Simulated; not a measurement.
# Calculated records

Some values are withheld and marked by numbers in brackets.

**Li3ClO (model cell, started as antiperovskite): phonons and vibrational spectra**

Symmetry: Pm-3m, No. 221, cubic system. The conventional cell has a = 3.840 Å, b = 3.840 Å, c = 3.840 Å, α = 90.00°, β = 90.00°, γ = 90.00°. Cl has 12 Li at 2.72 Å nearest. Nearest to O lie 6 Li at 1.92 Å. Nearest to Li lie 2 O at 1.92 Å and 4 Cl at 2.72 Å and 8 Li at 2.72 Å. Farther neighbours and most contacts between anions are not listed.

```xyz
5
Lattice="3.8396 0.0000 0.0000 0.0000 3.8396 0.0000 0.0000 0.0000 3.8396" Properties=species:S:1:pos:R:3 pbc="T T T"
Cl    0.0000    0.0000    0.0000
O     1.9198    1.9198    1.9198
Li    1.9198    1.9198    0.0000
Li    1.9198    0.0000    1.9198
Li    0.0000    1.9198    1.9198
```

```yaml
method: DFT PBEsol, scalar-relativistic, plane waves, PAW
program: unnamed code
settings_of_one_run: cutoff 420 eV, 8×8×8 k-mesh, 4×4×4 q-mesh, fixed occupations
cost: 5 runs, 2.4 min in all on 8 threads of Arm Neoverse V2, shared host (the runs of this entry)
notes: The starting cell was built on a prototype and not taken from a measurement, so the phase need not exist. These are harmonic frequencies at zero temperature: anharmonic shifts, linewidths and thermal expansion are left out.
space_group_after_relaxation_within_0p01_a: Pm-3m
volume_per_atom: 11.3 Å³
gap_on_the_k_mesh: 4.75 eV
highest_optical_mode_at_the_zone_centre_no_lo_to_term: [1]
top_of_the_zone_centre_spectrum_with_the_field: 650 cm⁻¹
lowest_optical_zone_centre_mode: 151 cm⁻¹
mean_high_frequency_dielectric_constant: 3.24
mean_static_dielectric_constant: 15.3
largest_born_charge_third_of_the_trace: -2.02 e
lowest_mode_on_the_q_mesh_acoustic_modes_at_gamma_apart: 44.8 cm⁻¹
highest_frequency_on_the_path_or_at_a_solved_wavevector: 657 cm⁻¹
zero_point_energy_per_atom: 57.5 meV
heat_capacity_at_300_k: 20.3 J/(mol atoms K)
vibrational_entropy_at_300_k: 21.8 J/(mol atoms K)
debye_temperature_second_moment: 651 K
imaginary_modes_on_the_4x4x4_q_mesh: none
```

**Question.** What are the withheld values?

[1] highest optical mode at the zone centre (no LO-TO term) (Li3ClO (model cell, started as antiperovskite)): 558 cm⁻¹. Without the field, the optical modes at Γ span 151 to 558 cm⁻¹.

[Logs are printed without paths, hosts, clocks, repeated set-up lines and the standing remarks that a program may print on its own settings, such as how far it seeks lower states.]

[Hosts, paths, dates, database ids (printed as entryN), source tags and the programs' standing remarks are cut or masked in the printed files.]
